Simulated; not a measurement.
# TaSi2N4 bilayer (AB) in a perpendicular field

Wanted: the out-of-plane response of the TaSi2N4 bilayer (AB). A positive field points along +c.

Method: plane-wave DFT, PBE-D3(BJ), built-in PAW, in the first sound run; inputs show where later runs differ.

**1. Starting point**

The cell holds 14 atoms: 8 N, 4 Si and 2 Ta. Cell: a = 2.920 Å, b = 2.920 Å, c = 66.755 Å, α = 90.0°, β = 90.0°, γ = 120.0°. Regions: layer 1: TaSi2N4, 7 atoms (4 N, 2 Si and 1 Ta); layer 2: TaSi2N4, 7 atoms (4 N, 2 Si and 1 Ta). Vacuum lies along c.

Structure file:

```cif
data_structure
_symmetry_space_group_name_H-M 'P 1'
_symmetry_Int_Tables_number 1
_cell_length_a 2.9200
_cell_length_b 2.9200
_cell_length_c 66.7553
_cell_angle_alpha 90.000
_cell_angle_beta 90.000
_cell_angle_gamma 120.000
_cell_volume 492.93
loop_
_atom_site_label
_atom_site_type_symbol
_atom_site_fract_x
_atom_site_fract_y
_atom_site_fract_z
_atom_site_occupancy
N1 N 0.00000 0.00000 0.36626 1
Si2 Si 0.33333 0.66667 0.37330 1
N3 N 0.33333 0.66667 0.39951 1
Ta4 Ta 0.00000 0.00000 0.42115 1
N5 N 0.33333 0.66667 0.44278 1
Si6 Si 0.33333 0.66667 0.46900 1
N7 N 0.00000 0.00000 0.47603 1
N8 N 0.33333 0.66667 0.52397 1
Si9 Si 0.66667 0.33333 0.53100 1
N10 N 0.66667 0.33333 0.55722 1
Ta11 Ta 0.33333 0.66667 0.57885 1
N12 N 0.66667 0.33333 0.60049 1
Si13 Si 0.66667 0.33333 0.62670 1
N14 N 0.33333 0.66667 0.63374 1
```

**2. Relaxing the slab**

The starting cell is a guess, so the in-plane lattice and the atoms are relaxed first, with the slab cut off from its images along the normal.

Input file input.yaml:

```yaml
crystal:
  lattice:
    - [2.92, 0.0, 0.0]
    - [-1.46, 2.5287941791, 0.0]
    - [0.0, 0.0, 66.7552949306]
  atoms:
    - { symbol: "N", position: [0.0, 0.0, 0.3662630811] }
    - { symbol: Si, position: [0.3333333333, 0.6666666667, 0.3732952166] }
    - { symbol: "N", position: [0.3333333333, 0.6666666667, 0.3995103655] }
    - { symbol: Ta, position: [0.0, 0.0, 0.4211474724], spin: 1.0 }
    - { symbol: "N", position: [0.3333333333, 0.6666666667, 0.4427845793] }
    - { symbol: Si, position: [0.3333333333, 0.6666666667, 0.4689997283] }
    - { symbol: "N", position: [0.0, 0.0, 0.4760318638] }
    - { symbol: "N", position: [0.3333333333, 0.6666666667, 0.5239681362] }
    - { symbol: Si, position: [0.6666666667, 0.3333333333, 0.5310002717] }
    - { symbol: "N", position: [0.6666666667, 0.3333333333, 0.5572154207] }
    - { symbol: Ta, position: [0.3333333333, 0.6666666667, 0.5788525276], spin: -1.0 }
    - { symbol: "N", position: [0.6666666667, 0.3333333333, 0.6004896345] }
    - { symbol: Si, position: [0.6666666667, 0.3333333333, 0.6267047834] }
    - { symbol: "N", position: [0.3333333333, 0.6666666667, 0.6337369189] }
  periodic: [true, true, false]
magnetization:
  spin_polarized: true
kpoints:
  mp_grid: { grid: [12, 12, 1] }
hamiltonian:
  xc: pbe
  dispersion: d3bj
scf:
  occupations: { method: fermi_dirac, width: 0.05 }
  convergence: { dr2_threshold: 1.0e-09 }
relax:
  f_tol: 0.004
  max_steps: 90
  cell: {}
output:
  write_potential: true
  write_density: true
  volumetric_format: npy
```

The run is started by

```sh
> dft run input.yaml --threads 4 --pin off --max-ram 12288MiB --backend cpu --events-out ev --progress --plain --runs-dir out
```

Numbers of over 12 decimals in the logs are rounded to 6 here.

What it wrote:

```text
Warning: relax.cell: scf.convergence.dr2_threshold = 1e-9 eV is looser than the 1.80431563947e-10 eV advised for a relaxation that steers and ends on the stress (1e-10 eV for each atom of the cell: 14, times the square of relax.cell.stress_2d_tol = 0.05 N/m over 27.9 Å (the atoms' height at the walk's start and 5 Å past either face), 1.795e-2 GPa, over a crystal's default 0.05). What an SCF threshold leaves in a stress goes as its square root, and in the free energy as the threshold itself, and one threshold admits the most on a small cell: [figures from the program's tests cut] Set scf.convergence.dr2_threshold to 1.80431563947e-10 eV or tighter. [rest of the remark cut]
Engine: dft, x86_64-unknown-linux-gnu
Pseudopotentials: kind: paw
Pseudopotential: N, paw, valence charge 5, recommended cutoff 420 eV (normal), N.paw
Pseudopotential: Si, paw, valence charge 4, recommended cutoff 420 eV (normal), Si.paw
Pseudopotential: Ta, paw, valence charge 13, recommended cutoff 420 eV (normal), Ta.paw
Functional definition: PBE
  parameter kappa = 0.804
  parameter beta = 0.066725
  exchange = pbe_x(kappa = kappa, mu = beta*pi^2/3)
  correlation = pbe_c(beta = beta)
Crystal: 14 atoms, lattice volume = 492.926 Å³
Basis set: ecut = 420 eV, 9535 PW (Γ), exchange–correlation on 40×40×900 points (8 copies of the dense FFT grid, shifted against one another)
Bands: 56, of which v1, the nominal top of the filled ones, is band 41 counted from 1 (40 counted from 0)
Symmetry: 6 space group operations
Space group: P3m1 (ITA 156), of the structure as read, at distance tolerance 7.9e-5 Å
Magnetic group: BNS 156.49 (UNI 1279), of the structure as read, at distance tolerance 7.9e-5 Å
k-points: 19 of 144 (time reversal used)
Non-local potential: N, projectors of the file, l = 0: 2, l = 1: 2, l = 2: 1
Non-local potential: Si, projectors of the file, l = 0: 2, l = 1: 2, l = 2: 2
Non-local potential: Ta, projectors of the file, l = 0: 3, l = 1: 2, l = 2: 2, l = 3: 1
PAW form: soft (Blöchl's): semilocal exchange-correlation on the pseudo side does not see the compensation charge
PAW one-centre angular grid: N, 110 points (default); XC on 64 Gauss nodes
PAW one-centre angular grid: Si, 110 points (default); XC on 64 Gauss nodes
PAW one-centre angular grid: Ta, 590 points (default); XC on 64 Gauss nodes
Initial density: superposition of atomic densities (neutral atoms: chi_scale 0, normalization atom)
Starting moments: Σ|m| = 2 μB on 2 of 14 sites
Starting magnetic order: compensated ferrimagnet; no operation exchanges its spin sublattices
Initial wavefunctions: pseudopotential atomic-orbital guess
Functional: x = pbe(κ = 0.804, μ = 0.219515), c = pbe(β = 0.066725)
SCF iter   1: F=—  HF=-25510.460679 eV  |F-HF|=—  |Δ(HF+E_count)|=         —  Δρ=4.90e-2 (↑4.90e-2 ↓4.90e-2)  dr2=5.47e1  dr2_m=8.69e-2  M=0.000 μB ∫|m|=1.543 μB  β_m=0.30  ethr=3.10e-3  ⟨swp⟩=11.1  Hψ=15529  notcnv=0  defer=195
Mixer restart at iter 1: flushing history
preconditioner: auto → LDOS  [metal: Δε(μ)=0.045 eV  Ē_g=13.245 eV  σ=0.050 eV  W_gap=0.22  n_scr=42 (ndim 8)  ℏωp=13.6 eV  f_vac=0.676  D(μ)=2.44/eV (n_scr^D=20)]
spin=Collinear: LDOS preconditioning applied to the charge; magnetization (m = ρ↑ − ρ↓) channel mixes plain (no charge-response kernel on spin).
SCF iter   2: F=—  HF=-25497.419339 eV  |F-HF|=—  |Δ(HF+E_count)|=    1.30e1  Δρ=2.00e-2 (↑2.00e-2 ↓2.00e-2)  dr2=9.58e0  dr2_m=4.10e-2  M=0.001 μB ∫|m|=1.536 μB  β_m=0.39  ethr=3.10e-3  ⟨swp⟩=5.2  Hψ=6418  notcnv=0  defer=344
SCF iter   3: F=—  HF=-25495.380903 eV  |F-HF|=—  |Δ(HF+E_count)|=    2.04e0  Δρ=7.63e-3 (↑7.58e-3 ↓7.63e-3)  dr2=7.36e-1  dr2_m=1.05e-2  M=0.002 μB ∫|m|=1.496 μB  β_m=0.54  ethr=3.10e-3  ⟨swp⟩=3.6  Hψ=4981  notcnv=0  defer=340
SCF iter   4: F=—  HF=-25495.357302 eV  |F-HF|=—  |Δ(HF+E_count)|=   2.36e-2  Δρ=2.04e-3 (↑2.04e-3 ↓2.01e-3)  dr2=5.30e-2  dr2_m=1.84e-3  M=0.003 μB ∫|m|=1.472 μB  β_m=0.58  ethr=8.97e-4  ⟨swp⟩=2.8  Hψ=3952  notcnv=0  defer=340
SCF iter   5: F=—  HF=-25495.360603 eV  |F-HF|=—  |Δ(HF+E_count)|=         —  Δρ=6.36e-4 (↑6.27e-4 ↓6.36e-4)  dr2=2.73e-3  dr2_m=9.37e-4  M=0.005 μB ∫|m|=1.427 μB  β_m=0.58  ethr=6.47e-5  ⟨swp⟩=3.8  Hψ=5195  notcnv=0  defer=344
SCF iter   6: F=—  HF=-25495.361756 eV  |F-HF|=—  |Δ(HF+E_count)|=   1.15e-3  Δρ=3.59e-4 (↑3.51e-4 ↓3.59e-4)  dr2=6.45e-4  dr2_m=2.88e-4  M=0.005 μB ∫|m|=1.426 μB  β_m=0.79  ethr=3.33e-6  ⟨swp⟩=3.5  Hψ=4772  notcnv=0  defer=344
SCF iter   7: F=—  HF=-25495.362797 eV  |F-HF|=—  |Δ(HF+E_count)|=   1.04e-3  Δρ=1.20e-4 (↑1.20e-4 ↓1.19e-4)  dr2=2.88e-4  dr2_m=2.31e-5  M=0.005 μB ∫|m|=1.426 μB  β_m=0.71  ethr=7.86e-7  ⟨swp⟩=3.1  Hψ=4370  notcnv=0  defer=344
SCF iter   8: F=—  HF=-25495.362887 eV  |F-HF|=—  |Δ(HF+E_count)|=   8.98e-5  Δρ=4.20e-5 (↑4.20e-5 ↓4.00e-5)  dr2=1.12e-5  dr2_m=3.31e-6  M=0.005 μB ∫|m|=1.429 μB  β_m=0.85  ethr=3.51e-7  ⟨swp⟩=3.0  Hψ=4176  notcnv=0  defer=344
SCF iter   9: F=—  HF=-25495.362779 eV  |F-HF|=—  |Δ(HF+E_count)|=   1.08e-4  Δρ=2.09e-5 (↑2.09e-5 ↓1.84e-5)  dr2=3.00e-6  dr2_m=1.25e-6  M=0.005 μB ∫|m|=1.433 μB  β_m=0.91  ethr=1.36e-8  ⟨swp⟩=3.6  Hψ=5253  notcnv=0  defer=344
SCF iter  10: F=—  HF=-25495.362784 eV  |F-HF|=—  |Δ(HF+E_count)|=   5.26e-6  Δρ=1.37e-5 (↑1.37e-5 ↓1.25e-5)  dr2=1.30e-6  dr2_m=6.00e-7  M=0.004 μB ∫|m|=1.436 μB  β_m=0.95  ethr=3.66e-9  ⟨swp⟩=3.0  Hψ=4408  notcnv=0  defer=344
SCF iter  11: F=—  HF=-25495.362786 eV  |F-HF|=—  |Δ(HF+E_count)|=   2.01e-6  Δρ=9.15e-6 (↑9.15e-6 ↓8.89e-6)  dr2=9.28e-7  dr2_m=1.45e-7  M=0.004 μB ∫|m|=1.439 μB  β_m=0.84  ethr=1.59e-9  ⟨swp⟩=3.4  Hψ=4997  notcnv=0  defer=344
SCF iter  12: F=—  HF=-25495.362787 eV  |F-HF|=—  |Δ(HF+E_count)|=   2.40e-7  Δρ=2.89e-6 (↑2.89e-6 ↓2.65e-6)  dr2=9.71e-8  dr2_m=8.43e-9  M=0.004 μB ∫|m|=1.442 μB  β_m=0.84  ethr=1.13e-9  ⟨swp⟩=3.1  Hψ=4425  notcnv=0  defer=344
SCF iter  13: F=—  HF=-25495.362787 eV  |F-HF|=—  |Δ(HF+E_count)|=   2.16e-7  Δρ=1.34e-6 (↑1.34e-6 ↓1.31e-6)  dr2=2.10e-8  dr2_m=1.97e-9  M=0.004 μB ∫|m|=1.442 μB  β_m=0.78  ethr=1.18e-10  ⟨swp⟩=3.5  Hψ=4978  notcnv=0  defer=344
SCF iter  14: F=—  HF=-25495.362787 eV  |F-HF|=—  |Δ(HF+E_count)|=   1.06e-7  Δρ=3.78e-7 (↑3.78e-7 ↓3.46e-7)  dr2=7.63e-10  dr2_m=2.13e-10  M=0.004 μB ∫|m|=1.442 μB  β_m=0.84  ethr=2.56e-11  ⟨swp⟩=3.0  Hψ=4426  notcnv=0  defer=344
SCF iter  15: F=-25495.362787 eV  HF=-25495.362787 eV  |F-HF|=6.40e-9  |Δ(HF+E_count)|=   5.65e-8  Δρ=1.13e-7 (↑1.07e-7 ↓1.13e-7)  dr2=4.13e-10  dr2_m=1.75e-11  M=0.004 μB ∫|m|=1.442 μB  ethr=1.00e-12  ⟨swp⟩=9.1  Hψ=17994  notcnv=0
[...]
iter 4 met the thresholds in force, and the SCF goes on: an eigenvalue changes by 2.68 meV, over its tolerance of 0.05 meV (output.eigenvalues, Limitations)
SCF iter   4: F=-25496.945942 eV  HF=-25496.945941 eV  |F-HF|=6.89e-7  |Δ(HF+E_count)|=   1.13e-5  Δρ=8.92e-8 (↑8.92e-8 ↓8.75e-8)  dr2=1.81e-11  dr2_m=7.70e-13  M=0.035 μB ∫|m|=1.408 μB  β_m=0.63  ethr=1.00e-12  ⟨swp⟩=21.4  Hψ=22206  notcnv=0
iter 5 met the thresholds in force, and the SCF goes on: an eigenvalue changes by 0.16 meV, over its tolerance of 0.06 meV (output.eigenvalues, Limitations)
SCF iter   5: F=-25496.945942 eV  HF=-25496.945942 eV  |F-HF|=3.49e-9  |Δ(HF+E_count)|=   6.86e-7  Δρ=2.29e-8 (↑2.29e-8 ↓1.59e-8)  dr2=8.20e-11  dr2_m=4.85e-13  M=0.035 μB ∫|m|=1.408 μB  β_m=1.00  ethr=1.00e-12  ⟨swp⟩=12.9  Hψ=14404  notcnv=0
Mixer restart at iter 5: flushing history
SCF iter   6: F=-25496.945941 eV  HF=-25496.945942 eV  |F-HF|=6.56e-8  |Δ(HF+E_count)|=   4.50e-9  Δρ=2.48e-7 (↑2.40e-7 ↓2.48e-7)  dr2=6.69e-8  dr2_m=1.09e-10  M=0.035 μB ∫|m|=1.408 μB  β_m=1.00  ethr=1.00e-12  ⟨swp⟩=2.0  Hψ=2249  notcnv=0  κ⁻¹=1.0e0(r=1)
SCF iter   7: F=-25496.945942 eV  HF=-25496.945942 eV  |F-HF|=2.87e-10  |Δ(HF+E_count)|=  8.73e-10  Δρ=2.02e-8 (↑1.37e-8 ↓2.02e-8)  dr2=5.46e-11  dr2_m=3.47e-13  M=0.035 μB ∫|m|=1.408 μB  β_m=1.00  ethr=1.00e-12  ⟨swp⟩=2.0  Hψ=2192  notcnv=0  κ⁻¹=9.1e-5(r=2)
SCF iter   8: F=-25496.945942 eV  HF=-25496.945942 eV  |F-HF|=6.04e-10  |Δ(HF+E_count)|=  5.09e-11  Δρ=2.43e-8 (↑2.43e-8 ↓1.53e-8)  dr2=2.37e-10  dr2_m=5.29e-13  M=0.035 μB ∫|m|=1.408 μB  ethr=1.00e-12  ⟨swp⟩=10.1  Hψ=14053  notcnv=0
SCF 11 converged in 8 iterations: F = -25496.945942 eV  dr2 = 2.37e-10
relax step  11: F+E_penalty+E_count = -25496.94594156 eV  Δ(F+E_penalty+E_count) = -2.698e-4 eV  max|allowed force component| = 3.363e-3 eV/Å  Δτ_max = 0.0000 Å  P = -0.016 N/m  Ω = 503.279 Å³  fix = [c, alpha, beta]  reactions: c -0.000 N/m  stress off target by 1.64e-2 N/m on what of the cell is left free  SCF on the basis re-selected at this cell (its energy is not comparable with the rows above)  (8 SCF iters)
basis re-selected at this cell: Δ(F+E_penalty+E_count) = -2.698e-4 eV, ΔP = +0.003 N/m vs the last step (what re-selecting the basis moved, of the pressure what is left beyond the Pulay correction that the steps carried, after the strain that the cell walked since its last selection, with what the two solves' SCF thresholds leave and, on support functions, any second-order correction that the steps lacked; it is no m [...]
WARN: The output density's exchange-correlation potential varies sharply where the density is thin. Do not read a vacuum level from v_tot or v_xc, or from such a field of the output density. On a cell that repeats whose density bears no net charge and no dipole along the vacuum's axis use v_es (v_loc + v_h of the components); under efield.dipole_correction with no amplitude use v_es + v_field, which holds any externa [...]
SCF converged after 8 iterations
an eigenvalue changed by more than its tolerance at an iteration that met the thresholds in force, so the SCF went on 2 times, its first undamped step at iteration 5: the last check found none over its tolerance
Magnetization: 0.0351 μB (41.0175 up, 40.9825 down)
Absolute magnetization: 1.4093 μB (∫|ρ↑−ρ↓|, with the PAW one-centre terms)
Spin contamination: 0.5890 ħ² per cell (⟨S²⟩ above its minimum at these occupations)
Per-site moments (μB) at R_I (Å): [(0.00770928, 0.732795), (0.00277431, 0.721548), (0.011338, 0.721548), (0.240199, 0.872884), (0.011906, 0.721948), (0.0027777, 0.721948), (0.00793301, 0.731582), (-0.00650188, 0.732755), (-0.00262021, 0.720306), (-0.010665, 0.720306), (-0.228722, 0.873296), (-0.011301, 0.721632), (-0.00265516, 0.721632), (-0.00747156, 0.732808)]
Free energy (F): -25496.945942 eV
Harris-Foulkes:  -25496.945942 eV  (|F-HF|=6.04e-10)
Internal energy: -25496.911306 eV  (E = F + TS)
E sigma→0 (E₀):  -25496.928624 eV
Entropy (-TS):   -0.034635 eV (-2.474 meV/atom)
Fermi energy:    -5.314672 eV
--- Per-component energies (eV) ---
  E_band       = -1620.321694
  E_kinetic    = 1981.899945
  E_local      = -843221.957580  (includes V_loc(G=0)·N_el)
  E_nonlocal   = 489.277658
  E_hartree    = 420372.667125
  E_xc         = -1149.632041
  E_vxc        = -1221.433410  (∫ρ·V_xc dr)
  E_paw        = -19866.296014  (= ΣΔE_a)
  E_vpaw       = -393.445127  (= ΣTr[D̂ρ^β])
  E_aug_tail   = 0.001242  (compensation charges beyond the density's cutoff)
  E_ewald      = 415901.023518
  E_disp       = -3.895161  (pairwise vdW)
  E_smearing   = -0.034635  (= −TS)
  E_closure    = -0.000000  (closes the sum)
  Σ components = -25496.945942   (vs F -25496.945942, Δ=0.00e0)
--- Forces (eV/Å), atoms counted from 1 ---
  atom   1  N      0.00000000    -0.00000000    -0.00024731
  atom   2  Si    -0.00000000     0.00000000     0.00227213
  atom   3  N     -0.00000000    -0.00000000    -0.00336317
  atom   4  Ta    -0.00000000    -0.00000000     0.00058059
  atom   5  N      0.00000000    -0.00000000     0.00332792
  atom   6  Si     0.00000000     0.00000000    -0.00267931
  atom   7  N      0.00000000    -0.00000000     0.00023961
  atom   8  N      0.00000000     0.00000000    -0.00033642
  atom   9  Si     0.00000000     0.00000000     0.00237520
  atom  10  N      0.00000000    -0.00000000    -0.00296264
  atom  11  Ta     0.00000000    -0.00000000    -0.00029756
  atom  12  N      0.00000000    -0.00000000     0.00331187
  atom  13  Si    -0.00000000     0.00000000    -0.00235410
  atom  14  N     -0.00000000    -0.00000000     0.00013308
  max |Σ_I F_I| component: 9.30e-8 eV/Å
--- 2D stress c σ (N/m, compression-positive) ---
       -0.016440       0.000000       0.000000
        0.000000      -0.016440      -0.000000
        0.000000      -0.000000      -0.000000
  P = ½ c Tr σ = -0.0164 N/m
--- Band table (eV; the first three rows and the last of 38) ---
  k-point 0 ↑: bands = [... 37 lower, -7.4638, -7.4638, -7.2696, -4.7722, -4.2445, -1.6931, -1.6881, -1.6881, ... 11 higher]
  k-point 1 ↑: bands = [... 37 lower, -7.5971, -7.4510, -7.2174, -4.8442, -4.2867, -2.1133, -1.9088, -1.6611, ... 11 higher]
  k-point 2 ↑: bands = [... 37 lower, -7.9038, -7.5297, -7.2762, -5.2607, -4.6517, -2.1372, -1.9113, -1.5558, ... 11 higher]
  k-point 18 ↓: bands = [... 37 lower, -7.4602, -6.7221, -6.6709, -5.1728, -4.5000, -2.2027, -1.6318, -1.3237, ... 11 higher]
  the weakly bound empty levels are not read free of the cell's end (no_gap_told)
--- Relaxed structure (9 steps of the walk, 9 accepted, 2 SCFs on fresh bases) ---
  F+E_penalty+E_count = -25496.94594156 eV   max|allowed force component| = 3.363e-3 eV/Å   (the final SCF, on the basis selected at the relaxed cell)
  cell:  # Å, volume = 503.2790 Å³
    - [2.950504, 1.1288847131721357e-18, 0]
    - [-1.475252, 2.555212, 0]
    - [0, 0, 66.7552949306]
  atoms:
    - { symbol: N, position: [-9.69871003508584e-18, 1.982541115413604e-17, 0.373344] }
    - { symbol: Si, position: [0.333333, 0.666667, 0.380894] }
    - { symbol: N, position: [0.333333, 0.666667, 0.407097] }
    - { symbol: Ta, position: [-1.9395515942060792e-17, 1.982541115413604e-17, 0.425936] }
    - { symbol: N, position: [0.333333, 0.666667, 0.444741] }
    - { symbol: Si, position: [0.333333, 0.666667, 0.470959] }
    - { symbol: N, position: [-2.983336596213737e-17, 1.982541115413599e-17, 0.478353] }
    - { symbol: N, position: [0.333333, 0.666667, 0.521542] }
    - { symbol: Si, position: [0.666667, 0.333333, 0.529087] }
    - { symbol: N, position: [0.666667, 0.333333, 0.555246] }
    - { symbol: Ta, position: [0.333333, 0.666667, 0.574086] }
    - { symbol: N, position: [0.666667, 0.333333, 0.592917] }
    - { symbol: Si, position: [0.666667, 0.333333, 0.619123] }
    - { symbol: N, position: [0.333333, 0.666667, 0.626675] }
```

It took 6.7 min on 4 threads of Intel Xeon Platinum 8488C (Sapphire Rapids), shared host; peak memory 1.6 GiB.

Step by step:

| step | energy less that of the first step (eV) | largest force component (eV/Å) | volume (Å³) |
| --- | --- | --- | --- |
| 1 | 0.0000 | 3.3760 | 492.93 |
| 2 | -1.4964 | 0.4813 | 497.36 |
| 3 | -1.5505 | 0.2906 | 501.57 |
| 4 | -1.5708 | 0.1210 | 503.39 |
| 5 | -1.5720 | 0.0381 | 503.18 |
| 6 | -1.5726 | 0.0236 | 503.09 |
| 7 | -1.5727 | 0.0094 | 503.07 |
| 8 | -1.5727 | 0.0021 | 503.04 |
| 9* | -1.5831 | 0.0024 | 503.04 |
| 10 | -1.5829 | 0.0034 | 503.28 |
| 11* | -1.5832 | 0.0034 | 503.28 |

Relaxation steps marked * repeat the geometry before them on a plane-wave basis chosen anew for their cell, so energy and pressure can jump there.

The run keeps the 6 symmetry operations that it works with, so distortions that break them were not tested.

| cell as run | before | after | change |
| --- | --- | --- | --- |
| a (Å) | 2.920 | 2.951 | +1.0 % |
| b (Å) | 2.920 | 2.951 | +1.0 % |

The atoms that moved most (Å, along periodic axes as changes of fractional coordinates times the final cell, across vacuum about the mean position):

| atom | dx | dy | dz | length |
| --- | --- | --- | --- | --- |
| Si2 | 0.000 | 0.000 | 0.507 | 0.507 |
| N3 | 0.000 | 0.000 | 0.506 | 0.506 |
| Si13 | 0.000 | 0.000 | -0.506 | 0.506 |
| N12 | 0.000 | 0.000 | -0.506 | 0.506 |
| N1 | 0.000 | 0.000 | 0.473 | 0.473 |
| N14 | 0.000 | 0.000 | -0.471 | 0.471 |
| Ta4 | 0.000 | 0.000 | 0.320 | 0.320 |
| Ta11 | 0.000 | 0.000 | -0.318 | 0.318 |

The relaxed structure:

```xyz
14
Lattice="2.9505 0.0000 0.0000 -1.4753 2.5552 0.0000 0.0000 0.0000 66.7553" Properties=species:S:1:pos:R:3
N     0.0000    0.0000   24.9227
Si    0.0000    1.7035   25.4267
N     0.0000    1.7035   27.1759
Ta    0.0000    0.0000   28.4335
N     0.0000    1.7035   29.6888
Si    0.0000    1.7035   31.4390
N     0.0000    0.0000   31.9326
N     0.0000    1.7035   34.8157
Si    1.4753    0.8517   35.3194
N     1.4753    0.8517   37.0656
Ta    0.0000    1.7035   38.3233
N     1.4753    0.8517   39.5803
Si    1.4753    0.8517   41.3298
N     0.0000    1.7035   41.8339
```

This step gave:

- energy at zero smearing: -25496.9286 eV
- total moment: 0.03507 μB

Site moment by atom:

| atom | site moment (μB) |
| --- | --- |
| N1 | 0.008 |
| Si2 | 0.003 |
| N3 | 0.011 |
| Ta4 | 0.240 |
| N5 | 0.012 |
| Si6 | 0.003 |
| N7 | 0.008 |
| N8 | -0.007 |
| Si9 | -0.003 |
| N10 | -0.011 |
| Ta11 | -0.229 |
| N12 | -0.011 |
| Si13 | -0.003 |
| N14 | -0.007 |

The lattice constant a goes from 2.920 to 2.951 Å.

(Part 1 of 4 ends here.)

[Logs are printed without paths, hosts, clocks, repeated set-up lines and the standing remarks that a program may print on its own settings, such as how far it seeks lower states.]

[Hosts, paths, dates, database ids (printed as entryN), source tags and the programs' standing remarks are cut or masked in the printed files.]

[Maps of the electrostatic potential energy from the program leave out the sawtooth potential of an applied field or a dipole correction, so their vacuum need not be flat; planar profiles and work functions include it.]
